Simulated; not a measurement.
Consider PtI2 (1T sheet).

The cell holds 3 atoms: 1 Pt and 2 I. Cell: a = 3.917 Å, b = 3.917 Å, c = 30.889 Å, α = 90.0°, β = 90.0°, γ = 120.0°. Vacuum lies along c.

```xyz
3
Lattice="0.0000 2.7696 2.7696 2.7696 -2.7696 0.0000 17.8337 17.8337 -17.8337" Properties=species:S:1:pos:R:3
Pt    5.6420    5.6420   -5.6420
I     8.3745    5.6048   -5.6048
I     5.6792    5.6792   -2.9095
```

The structure was relaxed with LDA. The structure was generated from a model, not taken from a measurement. The runs that relaxed it are not among those shown. The program's search for lower electronic states was switched off, so nothing shows that the state found is the lowest. Spin-orbit coupling is left out unless a run names it. PAW set soft_2, made with PBE.

A constrained-RPA run (non-magnetic LDA; Pt d + anion p, bands v10 to c1, 6×6×1 mesh, medium accuracy) builds 11 functions on bands 7.7 eV wide, with 20.0 electrons in the window. The bare on-site interaction is 15.1 eV and the bare J 0.59 eV.

**Question.** What U and J survive the screening?

On the Pt d shell, U = 5.21 eV (34 % of the bare value), U′ = 4.34 eV, J = 0.42 eV.

The parent state is non-magnetic and the interaction static (zero frequency); U depends on the window and the orbitals, so it belongs to this model alone. Spin-orbit coupling, which is strong for atoms this heavy, is left out. A window that holds the anion p bands defines a model with explicit ligands; its U belongs to that model and is not the U of DFT+U.

The run (SCF and constrained RPA, LDA, PtI2, 3 atoms, k-mesh 6×6×1, cutoff 420 eV, screening k-mesh 6×6×1) took 18 min on 4 threads of Arm Neoverse V2, shared host.

[Paths, hosts, dates, memory and timing lines, banners, echoed tables and standing remarks are left out of the program output.]

[Logs are printed without paths, hosts, clocks, repeated set-up lines and the standing remarks that a program may print on its own settings, such as how far it seeks lower states.]

[Runs of the session that timed out or met a known fault of the program may be left out.]

[Hosts, paths, dates, database ids (printed as entryN), source tags and the programs' standing remarks are cut or masked in the printed files.]
